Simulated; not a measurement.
# Sn (Fd-3m, 2 atoms in the cell): modes against biaxial strain in the (001) plane

Wanted: the shifts of the zone-centre modes of Sn (Fd-3m, 2 atoms in the cell) with strain.

Main program and level: unnamed code; DFT PBEsol, scalar-relativistic, plane waves, PAW; PAW set soft_1.

The database entry behind the starting cell differs from later determinations by our own check (about 0.3 % short, nanocrystals), so it need not match the best structure at ambient conditions.

**1. Starting point**

The structure is cubic, space group Fd-3m (No. 227). Conventional cell: a = 6.467 Å, b = 6.467 Å, c = 6.467 Å, α = 90.00°, β = 90.00°, γ = 90.00°. Sn has 4 Sn at 2.80 Å nearest.

**2. Bringing the structure to rest**

The cell and atoms are relaxed, since residual forces and stress would shift the frequencies.

File input.yaml:

```yaml
crystal:
  lattice:
    - [0.0, 3.2333428, 3.2333428]
    - [3.2333428, 0.0, 3.2333428]
    - [3.2333428, 3.2333428, 0.0]
  atoms:
    - { symbol: Sn, position: [0.5, 0.5, 0.5] }
    - { symbol: Sn, position: [0.75, 0.75, 0.75] }
kpoints:
  mp_grid: { grid: [12, 12, 12] }
hamiltonian:
  xc: pbesol
  pseudopotentials: { kind: paw, paw: { folder: soft_1 }, xc_functional: pbe }
scf:
  occupations: { method: gaussian, width: 0.1 }
output:
  forces: true
  stress: true
  eigenvalues: true
  write_density: true
  write_potential: true
  elf: true
  volumetric_format: npy
relax:
  adjacent_minimum: "off"
  f_tol: 0.005
  max_steps: 80
  cell: { stress_tol: 0.05 }
```

Launch:

```
> dft run input.yaml --threads 4 --pin off --max-ram 10240MiB --backend cpu --events-out ev --progress --plain --runs-dir out
```

Numbers of over 12 decimals in the logs are rounded to 6 here.

The program printed:

```text
Engine: dft, x86_64-unknown-linux-gnu
Pseudopotentials: kind: paw
Pseudopotential: Sn, paw, valence charge 14, recommended cutoff 420 eV (normal), soft_1/Sn.paw
Functional definition: PBEsol
  exchange = pbesol_x
  correlation = pbesol_c
Crystal: 2 atoms, lattice volume = 67.606 Å³
Basis set: ecut = 420 eV, 1363 PW (Γ), exchange–correlation on 64×64×64 points (8 copies of the dense FFT grid, shifted against one another)
Bands: 18, of which v1, the nominal top of the filled ones, is band 14 counted from 1 (13 counted from 0)
Symmetry: 48 space group operations
Space group: Fd-3m (ITA 227), of the structure as read, at distance tolerance 4.1e-5 Å
k-points: 72 of 1728
Non-local potential: Sn, projectors of the file, l = 0: 2, l = 1: 2, l = 2: 2, l = 3: 1
PAW form: soft (Blöchl's): semilocal exchange-correlation on the pseudo side does not see the compensation charge
PAW frozen core: Sn, regenerated for the run's functional, and the local potential with it (the file was generated under x = pbe(κ = 0.804, μ = 0.219515), c = pbe(β = 0.066725))
PAW one-centre angular grid: Sn, 590 points (default); XC on 64 Gauss nodes
Initial density: superposition of atomic densities (chi_scale 0.1, normalization cell)
Initial wavefunctions: pseudopotential atomic-orbital guess
Functional: x = pbesol(κ = 0.804, μ = 0.123457), c = pbesol(β = 0.046)
SCF iter   1: F=—  HF=-11899.708603 eV  |F-HF|=—  |Δ(HF+E_count)|=         —  Δρ=2.22e-2  dr2=3.48e-1  ethr=3.10e-3  ⟨swp⟩=5.9  Hψ=7221  notcnv=0
preconditioner: auto → Kerker (q_TF=auto, 2.356 Å⁻¹)  [metal: Δε(μ)=0.090 eV  Ē_g=19.994 eV  σ=0.100 eV  W_gap=0.41  n_scr=14 (ndim 8)  ℏωp=23.9 eV  f_vac=0.003  D(μ)=0.16/eV (n_scr^D=0)]
SCF iter   2: F=—  HF=-11899.666667 eV  |F-HF|=—  |Δ(HF+E_count)|=   4.19e-2  Δρ=1.45e-2  dr2=1.67e-1  ethr=1.24e-3  ⟨swp⟩=2.0  Hψ=2087  notcnv=0
SCF iter   3: F=—  HF=-11899.633942 eV  |F-HF|=—  |Δ(HF+E_count)|=   3.27e-2  Δρ=2.69e-3  dr2=1.35e-2  ethr=5.95e-4  ⟨swp⟩=2.0  Hψ=1540  notcnv=0
SCF iter   4: F=—  HF=-11899.634484 eV  |F-HF|=—  |Δ(HF+E_count)|=   5.42e-4  Δρ=1.47e-3  dr2=2.79e-3  ethr=4.82e-5  ⟨swp⟩=2.0  Hψ=1545  notcnv=0
SCF iter   5: F=—  HF=-11899.635603 eV  |F-HF|=—  |Δ(HF+E_count)|=   1.12e-3  Δρ=2.94e-4  dr2=7.64e-5  ethr=9.97e-6  ⟨swp⟩=2.0  Hψ=1599  notcnv=0
SCF iter   6: F=—  HF=-11899.635682 eV  |F-HF|=—  |Δ(HF+E_count)|=   7.93e-5  Δρ=5.54e-5  dr2=1.40e-6  ethr=2.73e-7  ⟨swp⟩=2.3  Hψ=1799  notcnv=0
SCF iter   7: F=-11899.635688 eV  HF=-11899.635688 eV  |F-HF|=1.17e-7  |Δ(HF+E_count)|=   6.22e-6  Δρ=9.00e-6  dr2=3.43e-8  ethr=3.57e-10  ⟨swp⟩=10.2  Hψ=10259  notcnv=0
SCF 1 converged in 7 iterations: F = -11899.635688 eV  dr2 = 3.43e-8
  greatest PAW one-centre occupation: 0.991 electrons in one spin orbital (limit 2), on the Sn atom at site 1 (counted from 0), in its partial waves of l = 2
relax step   1: F+E_penalty+E_count = -11899.63568830 eV  Δ(F+E_penalty+E_count) = +0.000e0 eV  max|allowed force component| = 5.204e-18 eV/Å  Δτ_max = 0.0000 Å  P = +1.533 GPa  Ω = 67.606 Å³  (7 SCF iters, dr2 threshold 1.00e-7 eV, accepted)
Crystal: 2 atoms, lattice volume = 71.346 Å³
Basis set: ecut = 420 eV, 1411 PW (Γ), exchange–correlation on 64×64×64 points (8 copies of the dense FFT grid, shifted against one another)
Initial density: handed on by an earlier stage of this run
Initial wavefunctions: those handed on with the density
iter 1 solved again at ethr=7.34e-6 eV; its pass at ethr=3.10e-3 eV (dr2=2.05e-3 eV) is discarded
SCF iter   1: F=—  HF=-11899.642730 eV  |F-HF|=—  |Δ(HF+E_count)|=         —  Δρ=1.56e-3  dr2=2.12e-3  ethr=7.34e-6  ⟨swp⟩=2.9  Hψ=9207  notcnv=0
preconditioner: auto → Kerker (q_TF=auto, 2.334 Å⁻¹)  [metal: Δε(μ)=0.071 eV  Ē_g=19.933 eV  σ=0.100 eV  W_gap=0.37  n_scr=14 (ndim 8)  ℏωp=23.3 eV  f_vac=0.108  D(μ)=0.26/eV (n_scr^D=0)]
SCF iter   2: F=—  HF=-11899.642772 eV  |F-HF|=—  |Δ(HF+E_count)|=   4.19e-5  Δρ=1.05e-3  dr2=1.14e-3  ethr=7.34e-6  ⟨swp⟩=1.0  Hψ=1296  notcnv=0
SCF iter   3: F=—  HF=-11899.642864 eV  |F-HF|=—  |Δ(HF+E_count)|=   9.19e-5  Δρ=2.61e-4  dr2=1.24e-4  ethr=4.08e-6  ⟨swp⟩=1.0  Hψ=1296  notcnv=0
SCF iter   4: F=—  HF=-11899.642927 eV  |F-HF|=—  |Δ(HF+E_count)|=   6.36e-5  Δρ=1.40e-4  dr2=2.82e-5  ethr=4.43e-7  ⟨swp⟩=2.8  Hψ=2182  notcnv=0
SCF iter   5: F=—  HF=-11899.642946 eV  |F-HF|=—  |Δ(HF+E_count)|=   1.89e-5  Δρ=1.83e-5  dr2=3.05e-7  ethr=1.01e-7  ⟨swp⟩=2.9  Hψ=2257  notcnv=0
SCF iter   6: F=-11899.642947 eV  HF=-11899.642947 eV  |F-HF|=2.38e-8  |Δ(HF+E_count)|=   8.62e-7  Δρ=3.50e-6  dr2=7.35e-9  ethr=7.14e-10  ⟨swp⟩=12.0  Hψ=10073  notcnv=0
SCF 2 converged in 6 iterations: F = -11899.642947 eV  dr2 = 7.35e-9
relax step   2: F+E_penalty+E_count = -11899.64294718 eV  Δ(F+E_penalty+E_count) = -7.259e-3 eV  max|allowed force component| = 1.402e-17 eV/Å  Δτ_max = 0.0000 Å  P = -0.777 GPa  Ω = 71.346 Å³  energy of the carried Pulay correction = -1.593e-4 eV  (6 SCF iters, dr2 threshold 2.00e-7 eV, accepted)
Crystal: 2 atoms, lattice volume = 70.042 Å³
iter 1 solved again at ethr=8.37e-7 eV; its pass at ethr=3.10e-3 eV (dr2=2.34e-4 eV) is discarded
SCF iter   1: F=—  HF=-11899.646417 eV  |F-HF|=—  |Δ(HF+E_count)|=         —  Δρ=5.28e-4  dr2=2.38e-4  ethr=8.37e-7  ⟨swp⟩=2.4  Hψ=8242  notcnv=0
preconditioner: auto → none  [insulator: Δε(μ)=0.112 eV  Ē_g=19.988 eV  σ=0.100 eV  W_gap=0.54  n_scr=14 (ndim 8)  ℏωp=23.5 eV  f_vac=0.084  D(μ)=0.25/eV (n_scr^D=0)  ε∞_Penn≈2.4]
SCF iter   2: F=—  HF=-11899.646417 eV  |F-HF|=—  |Δ(HF+E_count)|=   6.84e-7  Δρ=2.48e-4  dr2=4.83e-5  ethr=8.37e-7  ⟨swp⟩=1.0  Hψ=1296  notcnv=0
SCF iter   3: F=—  HF=-11899.646430 eV  |F-HF|=—  |Δ(HF+E_count)|=   1.28e-5  Δρ=2.28e-5  dr2=3.08e-7  ethr=1.73e-7  ⟨swp⟩=2.0  Hψ=1584  notcnv=0
SCF iter   4: F=-11899.646430 eV  HF=-11899.646430 eV  |F-HF|=9.18e-9  |Δ(HF+E_count)|=   1.74e-7  Δρ=8.28e-6  dr2=4.01e-8  ethr=7.14e-10  ⟨swp⟩=11.6  Hψ=10215  notcnv=0
SCF 3 converged in 4 iterations: F = -11899.646430 eV  dr2 = 4.01e-8
relax step   3: F+E_penalty+E_count = -11899.64643027 eV  Δ(F+E_penalty+E_count) = -3.483e-3 eV  max|allowed force component| = 7.401e-17 eV/Å  Δτ_max = 0.0000 Å  P = -0.052 GPa  Ω = 70.042 Å³  energy of the carried Pulay correction = -1.047e-4 eV  (4 SCF iters, dr2 threshold 2.00e-7 eV, accepted)
[...]
relax step   4: F+E_penalty+E_count = -11899.64644876 eV  Δ(F+E_penalty+E_count) = -1.850e-5 eV  max|allowed force component| = 4.626e-17 eV/Å  Δτ_max = 0.0000 Å  P = +0.002 GPa  Ω = 69.950 Å³  energy of the carried Pulay correction = -1.009e-4 eV  (3 SCF iters, dr2 threshold 6.83e-9 eV, accepted)
Initial wavefunctions: pseudopotential atomic-orbital guess (no wavefunctions were taken with the density)
iter 1 solved again at ethr=2.27e-7 eV; its pass at ethr=3.10e-3 eV (dr2=6.35e-5 eV) is discarded
SCF iter   1: F=—  HF=-11899.646536 eV  |F-HF|=—  |Δ(HF+E_count)|=         —  Δρ=4.62e-5  dr2=6.69e-8  ethr=2.27e-7  ⟨swp⟩=4.0  Hψ=11105  notcnv=0
SCF iter   2: F=—  HF=-11899.646550 eV  |F-HF|=—  |Δ(HF+E_count)|=   1.45e-5  Δρ=2.28e-5  dr2=1.53e-8  ethr=2.39e-10  ⟨swp⟩=2.0  Hψ=2295  notcnv=0
SCF iter   3: F=—  HF=-11899.646554 eV  |F-HF|=—  |Δ(HF+E_count)|=   3.95e-6  Δρ=4.11e-6  dr2=5.12e-10  ethr=5.46e-11  ⟨swp⟩=2.3  Hψ=1569  notcnv=0
SCF iter   4: F=-11899.646554 eV  HF=-11899.646554 eV  |F-HF|=4.20e-10  |Δ(HF+E_count)|=   1.30e-7  Δρ=2.95e-7  dr2=1.06e-11  ethr=1.00e-12  ⟨swp⟩=5.4  Hψ=6899  notcnv=0
SCF 5 converged in 4 iterations: F = -11899.646554 eV  dr2 = 1.06e-11
relax step   5: F+E_penalty+E_count = -11899.64655419 eV  Δ(F+E_penalty+E_count) = -1.054e-4 eV  max|allowed force component| = 1.388e-17 eV/Å  Δτ_max = 0.0000 Å  P = +0.002 GPa  Ω = 69.950 Å³  stress off target by 2.28e-3 GPa  SCF on the basis re-selected at this cell (its energy is not comparable with the rows above)  (4 SCF iters)
basis re-selected at this cell: Δ(F+E_penalty+E_count) = -1.054e-4 eV, ΔP = +0.000 GPa vs the last step (what re-selecting the basis moved, of the pressure what is left beyond the Pulay correction that the steps carried, after the strain that the cell walked since its last selection, with what the two solves' SCF thresholds leave and, on support functions, any second-order correction that the steps lacked; it is no m [...]
SCF converged after 4 iterations
Free energy (F): -11899.646554 eV
Harris-Foulkes:  -11899.646554 eV  (|F-HF|=4.20e-10)
Internal energy: -11899.645310 eV  (E = F + TS)
E sigma→0 (E₀):  -11899.645932 eV
Entropy (-TS):   -0.001244 eV (-0.622 meV/atom)
Fermi energy:    7.414299 eV
--- Per-component energies (eV) ---
  E_band       = -256.825783
  E_kinetic    = 336.748438
  E_local      = -2650.997847  (includes V_loc(G=0)·N_el)
  E_nonlocal   = 293.806630
  E_hartree    = 1286.219546
  E_xc         = -248.908417
  E_vxc        = -160.233592  (∫ρ·V_xc dr)
  E_paw        = -8592.620806  (= ΣΔE_a)
  E_vpaw       = -648.589008  (= ΣTr[D̂ρ^β])
  E_aug_tail   = 0.000579  (compensation charges beyond the density's cutoff)
  E_ewald      = -2324.463112
  E_core_change = 0.569679  (= ΣΔE_core)
  E_smearing   = -0.001244  (= −TS)
  E_closure    = -0.000000  (closes the sum)
  Σ components = -11899.646554   (vs F -11899.646554, Δ=0.00e0)
--- Forces (eV/Å), atoms counted from 1 ---
  atom   1  Sn    -0.00000000     0.00000000    -0.00000000
  atom   2  Sn     0.00000000    -0.00000000     0.00000000
  max |Σ_I F_I| component: 9.25e-18 eV/Å
--- Stress (GPa, compression-positive) ---
        0.002284       0.000000       0.000000
       -0.000000       0.002284       0.000000
        0.000000      -0.000000       0.002284
  P = ⅓ Tr σ = 0.0023 GPa (0.023 kbar)
--- Band table (eV; the first three rows and the last of 72) ---
  k-point 0: bands = [... 10 lower, -3.0429, 6.5756, 7.5195, 7.5195, 7.5195, 9.5780, 9.5780, 9.5780]
  k-point 1: bands = [... 10 lower, -2.9771, 5.7844, 7.3828, 7.3828, 7.8717, 9.7540, 9.7540, 9.8450]
  k-point 2: bands = [... 10 lower, -2.7824, 4.5799, 7.0900, 7.0900, 7.8920, 10.1284, 10.1284, 10.6808]
  k-point 71: bands = [... 10 lower, 0.0332, 0.0332, 4.4687, 4.4687, 10.7570, 10.7570, 11.4022, 11.4022]
--- Relaxed structure (4 steps of the walk, 4 accepted, 1 SCFs on fresh bases) ---
  F+E_penalty+E_count = -11899.64655419 eV   max|allowed force component| = 1.388e-17 eV/Å   (the final SCF, on the basis selected at the relaxed cell)
  cell:  # Å, volume = 69.9500 Å³
    - [0, 3.270287, 3.270287]
    - [3.270287, 0, 3.270287]
    - [3.270287, 3.270287, 0]
  atoms:
    - { symbol: Sn, position: [0.5, 0.5, 0.5] }
    - { symbol: Sn, position: [0.750000, 0.750000, 0.750000] }
```

Elapsed: 3.1 s, on 4 threads of INTEL XEON PLATINUM 8581C at 2.30GHz (Emerald Rapids), shared host; peak memory 0.45 GiB.

Relaxation path:

```
step  energy less that of the first step (eV)  largest force component (eV/Å)  pressure (GPa)  volume (Å³)
   1                                   0.0000                          0.0000            1.53        67.61
   2                                  -0.0073                          0.0000           -0.78        71.35
   3                                  -0.0107                          0.0000           -0.05        70.04
   4                                  -0.0108                          0.0000            0.00        69.95
  5*                                  -0.0109                          0.0000            0.00        69.95
```

Relaxation steps marked * repeat the geometry before them on a plane-wave basis chosen anew for their cell, so energy and pressure can jump there.

The run keeps the 48 symmetry operations that it works with, so distortions that break them were not tested.

```
conventional cell, symmetrised  before  after  change
                         a (Å)   6.467  6.541  +1.1 %
                         b (Å)   6.467  6.541  +1.1 %
                         c (Å)   6.467  6.541  +1.1 %
              volume (Å³/atom)   33.80  34.98  +3.5 %
```

Final coordinates:

```
Sn
1.0
     0.00000    3.27029    3.27029
     3.27029    0.00000    3.27029
     3.27029    3.27029    0.00000
Sn
2
Direct
  0.50000 0.50000 0.50000
  0.75000 0.75000 0.75000
```

This step gave:

* pressure: 0.002284 GPa
* volume per atom: 34.98 Å³
* gap on the k-mesh: 0 eV

ELF in the ac plane of a cell with a along [110], b along [-110] and c along [001] of the cube at fractional y = 0.000, with atoms of Sn within 0.2 Å of it. It is the smooth field of the valence electrons, not physical close to the nuclei.

Ten even steps from '0' (0.00) to '9' (0.58), each cell a mean:
```
01466534665200146653466520
24564211355422456421135542
55653100245555565310024555
66531000024666653100002466
54210000012345421000001234
21100000000112110000000011
00000000000000000000000000
00001121100000000112110000
00012444320000001244432000
00135666542000013566654200
01356555554100135655555410
12465423455311246542345531
34664100356543466410035654
67864000258866786400025886
67985201379866798520137986
45797544699644579754469964
12589766897311258976689731
00478767885200047876788520
```
Columns run along a (9.2 Å), rows up along c (6.5 Å), edges of the conventional cell, whose origin can differ from the input's. Atoms in or near the plane, at fractional coordinates: Sn at (0.00, 0.00), Sn at (0.50, 0.00), Sn at (0.25, 0.25), Sn at (0.75, 0.25).

Electrostatic potential energy in the ac plane of a cell with a along [110], b along [-110] and c along [001] of the cube at fractional y = 0.000, with atoms of Sn within 0.2 Å of it. With pseudopotentials it is smooth inside the atoms' cores, unlike the true potential.

Values in eV, 10 rows by 16 columns, each cell a mean:
```
 -5 -13   7  10  10   8  -7 -11  -5 -13   7  10  10   8  -7 -11
 -5   4   9  11  11  10   6  -3  -5   4   9  11  11  10   6  -3
  9  10  11  11  11  11  10  10   9  10  11  11  11  11  10  10
 11  11  11  11  11  11  11  11  11  11  11  11  11  11  11  11
 11  11  11  10  10  11  11  11  11  11  11  10  10  11  11  11
 11  10   8   3   2   7  10  11  11  10   8   3   2   7  10  11
 11   9  -3 -15 -13 -10   7  10  11   9  -3 -15 -13 -10   7  10
  8   7 -11   0   8 -16   5   8   8   7 -11   0   8 -16   5   8
-12  -1   0 -15 -15  -5   2 -10 -12  -1   0 -15 -15  -5   2 -10
  3 -15   5   6   6   6 -10  -5   3 -15   5   6   6   6 -10  -5
```
Columns run along a (9.2 Å; values clipped at the 3rd and 97th percentile), rows up along c (6.5 Å), edges of the conventional cell, whose origin can differ from the input's. Atoms in or near the plane, at fractional coordinates: Sn at (0.00, 0.00), Sn at (0.50, 0.00), Sn at (0.25, 0.25), Sn at (0.75, 0.25).

Valence density in the ac plane of a cell with a along [110], b along [-110] and c along [001] of the cube at fractional y = 0.000, with atoms of Sn within 0.2 Å of it. It is the smooth field of the valence electrons, not physical close to the nuclei.

Values in units of 1e0 e/Å³, 10 rows by 16 columns, each cell a mean:
```
5.9 1.2 0.1 0.1 0.0 0.1 0.6 4.5 5.9 1.2 0.1 0.1 0.0 0.1 0.6 4.5
0.5 0.2 0.1 0.0 0.0 0.0 0.1 0.4 0.5 0.2 0.1 0.0 0.0 0.0 0.1 0.4
0.1 0.1 0.0 0.0 0.0 0.0 0.0 0.1 0.1 0.1 0.0 0.0 0.0 0.0 0.0 0.1
0.0 0.0 0.0 0.0 0.0 0.0 0.0 0.0 0.0 0.0 0.0 0.0 0.0 0.0 0.0 0.0
0.0 0.0 0.0 0.1 0.1 0.0 0.0 0.0 0.0 0.0 0.0 0.1 0.1 0.0 0.0 0.0
0.0 0.0 0.1 0.2 0.3 0.1 0.0 0.0 0.0 0.0 0.1 0.2 0.3 0.1 0.0 0.0
0.0 0.1 0.4 2.8 3.7 0.8 0.1 0.0 0.0 0.1 0.4 2.8 3.7 0.8 0.1 0.0
0.1 0.2 0.9 6.9 9.1 1.8 0.2 0.1 0.1 0.2 0.9 6.9 9.1 1.8 0.2 0.1
1.0 0.4 0.4 1.6 2.1 0.6 0.4 0.8 1.0 0.4 0.4 1.6 2.1 0.6 0.4 0.8
7.9 1.6 0.3 0.2 0.2 0.2 0.8 6.0 7.9 1.6 0.3 0.2 0.2 0.2 0.8 6.0
```
Columns run along a (9.2 Å), rows up along c (6.5 Å), edges of the conventional cell, whose origin can differ from the input's. Atoms in or near the plane, at fractional coordinates: Sn at (0.00, 0.00), Sn at (0.50, 0.00), Sn at (0.25, 0.25), Sn at (0.75, 0.25).

In this step the volume went from 33.80 to 34.98 Å³/atom.

**3. Tight relaxation**

At this level the gap closes at Γ, and partly filled states there would soften the modes. So, after a tight relaxation on a Γ-centred mesh that is not shown, the volume is relaxed again on 12×12×12 points shifted off Γ, the mesh of all runs that follow.

File input.yaml:

```yaml
crystal:
  lattice:
    - [0.0, 3.2702873219, 3.2702873219]
    - [3.2702873219, 0.0, 3.2702873219]
    - [3.2702873219, 3.2702873219, 0.0]
  atoms:
    - { symbol: Sn, position: [0.5, 0.5, 0.5] }
    - { symbol: Sn, position: [0.75, 0.75, 0.75] }
kpoints:
  mp_grid: { grid: [12, 12, 12], shift: [0.5, 0.5, 0.5] }
hamiltonian:
  xc: pbesol
  pseudopotentials: { kind: paw, paw: { folder: soft_1 }, xc_functional: pbe }
scf:
  occupations: { method: gaussian, width: 0.015 }
output:
  forces: true
  stress: true
  eigenvalues: true
relax:
  adjacent_minimum: "off"
  f_tol: 0.001
  max_steps: 60
  cell: { stress_tol: 0.01, fix: [shape] }
```

The program printed:

```text
[...]
k-point 181: bands = [... 10 lower, -1.4051, 1.2083, 5.6985, 6.2694, 7.9788, 10.5326, 10.8371, 13.2647]
--- Relaxed structure (3 steps of the walk, 2 accepted, 1 SCFs on fresh bases) ---
[...]
cell:  # Å, volume = 69.9102 Å³
    - [0, 3.269667, 3.269667]
    - [3.269667, 0, 3.269667]
    - [3.269667, 3.269667, 0]
  atoms:
    - { symbol: Sn, position: [0.499938, 0.499938, 0.499938] }
    - { symbol: Sn, position: [0.750062, 0.750062, 0.750062] }
[key lines of the parts left out:]
SCF converged after 4 iterations
Free energy (F): -11899.646822 eV
Fermi energy:    7.457786 eV
P = ⅓ Tr σ = -0.0020 GPa (-0.020 kbar)
```

Wall time 5.9 s (4 threads); peak memory 0.55 GiB.

Little changed from the start: no atom moved by 0.005 Å and no cell edge by 0.1 %.

Numbers from this step:

```yaml
pressure: -0.001969 GPa
volume_per_atom: 34.96 Å³
```

The largest force component left is 0.13 meV/Å and the pressure is -0.002 GPa, within the tolerances set. The cell now holds 34.96 Å³/atom.

(Continued in part 2 of 3.)

[Logs are printed without paths, hosts, clocks, repeated set-up lines and the standing remarks that a program may print on its own settings, such as how far it seeks lower states.]

[Hosts, paths, dates, database ids (printed as entryN), source tags and the programs' standing remarks are cut or masked in the printed files.]
